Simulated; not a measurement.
**Lattice dynamics of (ZnSe)1(BeTe)2 [001] superlattice, started as zinc blende**

How does (ZnSe)1(BeTe)2 [001] superlattice, started as zinc blende vibrate, and is this structure a minimum?

Method: DFT PBEsol, scalar-relativistic, plane waves, PAW.

The structure was built from a prototype and need not be the compound's stable phase.

### 1. The starting structure

The structure is orthorhombic, space group Imm2 (No. 44). The conventional cell has a = 3.990 Å, b = 3.990 Å, c = 16.930 Å, α = 90.00°, β = 90.00°, γ = 90.00°. Nearest to Be lie 2 Se at 2.44 Å and 2 Te at 2.44 Å. Nearest to Be lie 4 Te at 2.44 Å. Nearest to Se lie 2 Be at 2.44 Å and 2 Zn at 2.44 Å. Nearest to Te lie 4 Be at 2.44 Å. Nearest to Te lie 2 Be at 2.44 Å and 2 Zn at 2.44 Å. Nearest to Zn lie 2 Se at 2.44 Å and 2 Te at 2.44 Å. Farther neighbours and most contacts between anions are not listed.

Coordinates:

```cif
data_structure
_symmetry_space_group_name_H-M 'Imm2'
_symmetry_Int_Tables_number 44
_cell_length_a 3.9904
_cell_length_b 3.9904
_cell_length_c 16.9300
_cell_angle_alpha 90.000
_cell_angle_beta 90.000
_cell_angle_gamma 90.000
_cell_volume 269.59
loop_
_atom_site_label
_atom_site_type_symbol
_atom_site_symmetry_multiplicity
_atom_site_Wyckoff_symbol
_atom_site_fract_x
_atom_site_fract_y
_atom_site_fract_z
_atom_site_occupancy
Be1 Be 2 b 0.50000 0.00000 0.16667 1
Be2 Be 2 b 0.00000 0.50000 0.33333 1
Se1 Se 2 a 0.50000 0.50000 0.08333 1
Te1 Te 2 a 0.00000 0.00000 0.25000 1
Te2 Te 2 a 0.50000 0.50000 0.41667 1
Zn1 Zn 2 b 0.00000 0.50000 0.00000 1
```

### 2. Rough relaxation

A rough relaxation comes first, because large forces or stress need no tight tolerances yet.

input.yaml

```yaml
crystal:
  lattice:
    - [2.82167, 2.82167, 0.0]
    - [-2.82167, 2.82167, 0.0]
    - [2.82167, 0.0, 8.465]
  atoms:
    - { symbol: Be, position: [0.333333, 0.666667, 0.333333] }
    - { symbol: Be, position: [0.666667, 0.333333, 0.666667] }
    - { symbol: Se, position: [0.416667, 0.083333, 0.166667] }
    - { symbol: Te, position: [0.75, 0.75, 0.5] }
    - { symbol: Te, position: [0.083333, 0.416667, 0.833333] }
    - { symbol: Zn, position: [0.0, 0.0, 0.0] }
kpoints:
  mp_grid: { grid: [6, 6, 6] }
hamiltonian:
  xc: pbesol
scf:
  occupations: { method: gaussian, width: 0.1 }
output:
  forces: true
  stress: true
  eigenvalues: true
relax:
  adjacent_minimum: "off"
  f_tol: 0.05
  max_steps: 80
  cell: { stress_tol: 0.5 }
```

On the command line:

```bash
$ dft run input.yaml --threads 4 --pin off --max-ram 14336MiB --backend cpu --events-out ev --progress --plain --runs-dir out
```

Numbers of over 12 decimals in the logs are rounded to 6 here.

The program printed:

```text
[...]
- [2.810151, 2.810151, 0.0]
    - [-2.796868, 2.796868, 0]
    - [2.803510, 0.00664174, 8.433495]
  atoms:
    - { symbol: Be, position: [0.337569, 0.662431, 0.324862] }
    - { symbol: Be, position: [0.671125, 0.328875, 0.657750] }
    - { symbol: Se, position: [0.406539, 0.093461, 0.186921] }
    - { symbol: Te, position: [0.754479, 0.745521, 0.491042] }
    - { symbol: Te, position: [0.089259, 0.410741, 0.821482] }
    - { symbol: Zn, position: [-0.00897164, 0.00897164, 0.017943] }
[key lines of the parts left out:]
SCF converged after 4 iterations
Free energy (F): -22691.560191 eV
Fermi energy:    8.481066 eV
P = ⅓ Tr σ = 0.0016 GPa (0.016 kbar)
```

Elapsed: 30 s, on 4 threads of Arm Neoverse V2, shared host; peak memory 0.57 GiB; 1.9 min of CPU time.

Step by step:

| step | energy less that of the first step (eV) | largest force component (eV/Å) | pressure (GPa) | volume (Å³) |
| --- | --- | --- | --- | --- |
| 1 | 0.0000 | 1.5486 | 0.17 | 134.79 |
| 2 | -0.3038 | 0.2693 | 0.19 | 132.14 |
| 3 | -0.3140 | 0.0667 | 0.03 | 132.51 |
| 4 | -0.3145 | 0.0254 | 0.00 | 132.57 |
| 5* | -0.3141 | 0.0254 | 0.00 | 132.57 |

Relaxation steps marked * repeat the geometry before them on a plane-wave basis chosen anew for their cell, so energy and pressure can jump there.

The run keeps the 4 symmetry operations that it works with, so distortions that break them were not tested.

```csv
"conventional cell, symmetrised",before,after,change
a (Å),3.990,3.955,-0.9 %
b (Å),3.990,3.974,-0.4 %
c (Å),16.930,16.867,-0.4 %
volume (Å³/atom),22.47,22.09,-1.7 %
```

The atoms that moved most (Å, as changes of fractional coordinates times the final cell):

| atom | dx | dy | dz | length |
| --- | --- | --- | --- | --- |
| Se3 | 0.000 | 0.000 | 0.171 | 0.171 |
| Zn6 | 0.000 | 0.000 | 0.151 | 0.151 |
| Te5 | 0.000 | 0.000 | -0.100 | 0.100 |
| Te4 | 0.000 | 0.000 | -0.076 | 0.076 |
| Be2 | 0.000 | 0.000 | -0.075 | 0.075 |
| Be1 | 0.000 | 0.000 | -0.071 | 0.071 |

Numbers from this step:

```yaml
pressure: 0.001592 GPa
gap_on_the_k_mesh: 1.756 eV
volume_per_atom: 22.09 Å³
direct_gap_on_mesh: 1.865 eV
```

In this step the volume went from 22.47 to 22.09 Å³/atom.

### 3. Relaxation

The cell and atoms are relaxed, since residual forces and stress would shift the frequencies.

input.yaml

```yaml
crystal:
  lattice:
    - [2.8101513261, 2.8101513261, 0.0]
    - [-2.7968678547, 2.7968678547, 0.0]
    - [2.8035095904, 0.0066417357, 8.4334948646]
  atoms:
    - { symbol: Be, position: [0.3375690535, 0.6624309465, 0.3248618931] }
    - { symbol: Be, position: [0.671125227, 0.328874773, 0.6577495459] }
    - { symbol: Se, position: [0.4065392614, 0.0934607386, 0.1869214771] }
    - { symbol: Te, position: [0.7544790579, 0.7455209421, 0.4910418843] }
    - { symbol: Te, position: [0.0892590396, 0.4107409604, 0.8214819208] }
    - { symbol: Zn, position: [-0.0089716394, 0.0089716394, 0.0179432788] }
kpoints:
  mp_grid: { grid: [6, 6, 6] }
hamiltonian:
  xc: pbesol
scf:
  occupations: { method: gaussian, width: 0.02 }
output:
  forces: true
  stress: true
  eigenvalues: true
relax:
  adjacent_minimum: "off"
  f_tol: 0.005
  max_steps: 80
  cell: { stress_tol: 0.05 }
```

The program printed:

```text
[...]
Crystal: 6 atoms, lattice volume = 132.568 Å³
Basis set: ecut = 420 eV, 2613 PW (Γ), exchange–correlation on 54×54×120 points (8 copies of the dense FFT grid, shifted against one another)
Bands: 39, of which v1, the nominal top of the filled ones, is band 32 counted from 1 (31 counted from 0)
Symmetry: 4 space group operations
[...]
k-points: 46 of 216 (time reversal used)
[...]
- [2.809010, 2.809010, 0]
    - [-2.796698, 2.796698, 0]
    - [2.802854, 0.00615608, 8.436846]
  atoms:
    - { symbol: Be, position: [0.337433, 0.662567, 0.325133] }
    - { symbol: Be, position: [0.671083, 0.328917, 0.657833] }
    - { symbol: Se, position: [0.406529, 0.093471, 0.186942] }
    - { symbol: Te, position: [0.754384, 0.745616, 0.491231] }
    - { symbol: Te, position: [0.089425, 0.410575, 0.821150] }
    - { symbol: Zn, position: [-0.00885526, 0.00885526, 0.017711] }
[key lines of the parts left out:]
SCF converged after 7 iterations
Free energy (F): -22691.560269 eV
Fermi energy:    8.483029 eV
P = ⅓ Tr σ = 0.0057 GPa (0.057 kbar)
```

It took 23 s on 4 threads; peak memory 0.58 GiB; 90 s of CPU time.

Little changed from the start: no atom moved by 0.005 Å and no cell edge by 0.1 %.

Numbers from this step:

- pressure: 0.005741 GPa
- direct gap on mesh: 1.867 eV

In this step the volume went from 22.09 to 22.09 Å³/atom.

### 4. Relaxing to small forces for the phonons

Phonons need a cell at rest on their own settings, so the relaxation is repeated with tight tolerances on forces and stress on the k mesh and occupations of the first response run.

input.yaml

```yaml
crystal:
  lattice:
    - [2.8090098417, 2.8090098417, 0.0]
    - [-2.7966976777, 2.7966976777, 0.0]
    - [2.8028537597, 0.006156082, 8.436846257]
  atoms:
    - { symbol: Be, position: [0.3374333942, 0.6625666058, 0.3251332116] }
    - { symbol: Be, position: [0.6710834457, 0.3289165543, 0.6578331085] }
    - { symbol: Se, position: [0.4065288586, 0.0934711414, 0.1869422828] }
    - { symbol: Te, position: [0.754384431, 0.745615569, 0.4912311379] }
    - { symbol: Te, position: [0.0894251333, 0.4105748667, 0.8211497334] }
    - { symbol: Zn, position: [-0.0088552628, 0.0088552628, 0.0177105257] }
kpoints:
  mp_grid: { grid: [8, 8, 8] }
hamiltonian:
  xc: pbesol
scf:
  occupations: { method: fixed }
output:
  forces: true
  stress: true
  eigenvalues: true
  write_density: true
  write_potential: true
  elf: true
  volumetric_format: npy
relax:
  adjacent_minimum: "off"
  f_tol: 0.001
  max_steps: 60
  cell: { stress_tol: 0.01 }
```

The program printed:

```text
[...]
Crystal: 6 atoms, lattice volume = 132.559 Å³
Basis set: ecut = 420 eV, 2613 PW (Γ), exchange–correlation on 54×54×120 points (8 copies of the dense FFT grid, shifted against one another)
Bands: 39, of which v1, the nominal top of the filled ones, is band 32 counted from 1 (31 counted from 0)
Symmetry: 4 space group operations
[...]
k-points: 95 of 512 (time reversal used)
[...]
- [2.807692, 2.807692, 0]
    - [-2.795312, 2.795312, 0]
    - [2.801502, 0.00618974, 8.443669]
  atoms:
    - { symbol: Be, position: [0.337429, 0.662571, 0.325142] }
    - { symbol: Be, position: [0.671077, 0.328923, 0.657846] }
    - { symbol: Se, position: [0.406537, 0.093463, 0.186927] }
    - { symbol: Te, position: [0.754384, 0.745616, 0.491232] }
    - { symbol: Te, position: [0.089420, 0.410580, 0.821161] }
    - { symbol: Zn, position: [-0.00884597, 0.00884597, 0.017692] }
[key lines of the parts left out:]
SCF converged after 8 iterations
Free energy (F): -22691.566907 eV
Fermi energy:    7.608592 eV
P = ⅓ Tr σ = 0.0014 GPa (0.014 kbar)
```

Elapsed: 52 s, on 4 threads; peak memory 0.72 GiB; 3.4 min of CPU time.

Little changed from the start: no atom moved by 0.005 Å and no cell edge by 0.1 %.

This step gave:

| Property | Result |
| --- | --- |
| pressure | 0.001411 GPa |
| gap on the k-mesh | 1.758 eV |
| direct gap on mesh | 1.866 eV |

Electrostatic potential energy in the ac plane of the conventional cell at fractional y = 0.000, with atoms of Be and Se and Te and Zn within 0.2 Å of it. With pseudopotentials it is smooth inside the atoms' cores, unlike the true potential.

Ten even steps from '0' (-28 eV) to '9' (15 eV), each cell a mean:
```
56788999988765
98547889886479
99547777776479
55676411257765
88887411257888
99988887888999
99999999999999
88899999999988
45678999988755
65357888887446
44467544467544
88874000015888
99886321247889
99998888888999
99999999999999
88999999999998
55688999988765
99547889886479
98547777776479
56676311257765
88887411257888
99988877888999
99999999999999
88999999999988
```
Columns run along a (4.0 Å; values clipped at the 3rd and 97th percentile), rows up along c (16.9 Å), edges of the conventional cell, whose origin can differ from the input's. Atoms in or near the plane, at fractional coordinates: Be at (0.50, 0.16), Be at (0.50, 0.83), Se at (0.00, 0.59), Te at (0.00, 0.25), Te at (0.00, 0.91), Zn at (0.50, 0.51).

Valence density in the ac plane of the conventional cell at fractional y = 0.000, with atoms of Be and Se and Te and Zn within 0.2 Å of it. It is the smooth field of the valence electrons, not physical close to the nuclei.

Ten steps, logarithmic in the rise over the least value, from '0' (0 e/Å³) to '9' (28 e/Å³), each cell a mean:
```
22110000000112
76421000011357
76421110112357
22211100111122
00000000000000
00000000000000
00000000000000
00000000000000
43210000000124
98521000011369
65321233222246
11112589742111
00001356421000
00000001000000
00000000000000
00000000000000
22110000000112
76421000011357
76421110112357
22111100111122
00000000000000
00000000000000
00000000000000
00000000000000
```
Columns run along a (4.0 Å), rows up along c (16.9 Å), edges of the conventional cell, whose origin can differ from the input's. Atoms in or near the plane, at fractional coordinates: Be at (0.50, 0.16), Be at (0.50, 0.83), Se at (0.00, 0.59), Te at (0.00, 0.25), Te at (0.00, 0.91), Zn at (0.50, 0.51).

ELF in the ac plane of the conventional cell at fractional y = 0.000, with atoms of Be and Se and Te and Zn within 0.2 Å of it. It is the smooth field of the valence electrons, not physical close to the nuclei.

Ten even steps from '0' (0.00) to '9' (0.80), each cell a mean:
```
66664200135666
12467521366531
12479854798631
67899510379976
33443100123433
00012344321000
00000111110000
54310000000234
89874200025789
25897421368974
78985211236998
76532000012467
11122111122111
00011222221000
00000011100000
33210000000123
66653100024666
12467521366531
12479854798631
67899620379987
44443100124444
00001222211000
00000000000000
43210000000233
```
Columns run along a (4.0 Å), rows up along c (16.9 Å), edges of the conventional cell, whose origin can differ from the input's. Atoms in or near the plane, at fractional coordinates: Be at (0.50, 0.16), Be at (0.50, 0.83), Se at (0.00, 0.59), Te at (0.00, 0.25), Te at (0.00, 0.91), Zn at (0.50, 0.51).

The largest force component left is 0.98 meV/Å and the pressure is 0.001 GPa, within the tolerances set. The cell now holds 22.09 Å³/atom.

(Part 1 of 2 ends here.)

[Logs are printed without paths, hosts, clocks, repeated set-up lines and the standing remarks that a program may print on its own settings, such as how far it seeks lower states.]

[Hosts, paths, dates, database ids (printed as entryN), source tags and the programs' standing remarks are cut or masked in the printed files.]
